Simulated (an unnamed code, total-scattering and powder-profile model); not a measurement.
# Cr2Mo: G(r) from the structure

Space group Fm-3m (no. 225), a = 5.8419 Å.

```csv
site,atom,x,y,z
4a,Mo,0,0,0
8c,Cr,1/4,1/4,3/4
```

The structure is made up (other elements in a known structure type) and was relaxed with DFT (PBE) in that symmetry; it need not be stable.

G(r) = 4πr[ρ(r) − ρ₀] is calculated in real space: each pair gives a Gaussian of variance (Ui + Uj)(1 − δ₂/r² + Qbroad²r²) and weight bi bj/⟨b⟩², damped by exp(−(Qdamp r)²/2) and cut at Qmax. Settings: neutron weights, Uiso Mo 0.0077, Cr 0.008 Å², Qmax 30 Å⁻¹, Qdamp 0.01 Å⁻¹, Qbroad 0.02 Å⁻¹, δ₂ 2 Å², r up to 8.0 Å.

Q: Where are the maxima of G(r), and which pairs make the first ones?

| maximum (Å) | G (Å⁻²) | heaviest pairs near it |
| --- | --- | --- |
| 2.53 | 7.1 | Mo–Cr 2.530 Å, 8 per Mo on average |
| 2.92 | 0.8 | Cr–Cr 2.921 Å, 6 per Cr on average |
| 4.13 | 7.7 | Mo–Mo 4.131 Å, 12 per Mo on average; Cr–Cr 4.131 Å, 12 per Cr on average |

Weights bi bj/⟨b⟩² an atom pair: Mo–Mo 2.07, Mo–Cr 1.12, Cr–Cr 0.61.

Maxima of clear prominence from the shortest distance on, r in Å (G in Å⁻²): 2.53 (7.1), 2.92 (0.8), 4.13 (7.7), 4.85 (9.1), 5.84 (-0.7), 6.41 (6.7), 7.15 (6.4), 7.59 (4.4).

Cost of the run (unnamed code, cell relaxation, PBE, spin-polarised, Cr2Mo, 3 atoms, k-mesh 8×8×8, cutoff 420 eV): 7.5 s of wall time on 4 threads of Arm Neoverse V1, shared host.

[Logs are printed without paths, hosts, clocks, repeated set-up lines and the standing remarks that a program may print on its own settings, such as how far it seeks lower states.]

[A formula made up here can match a known compound.]
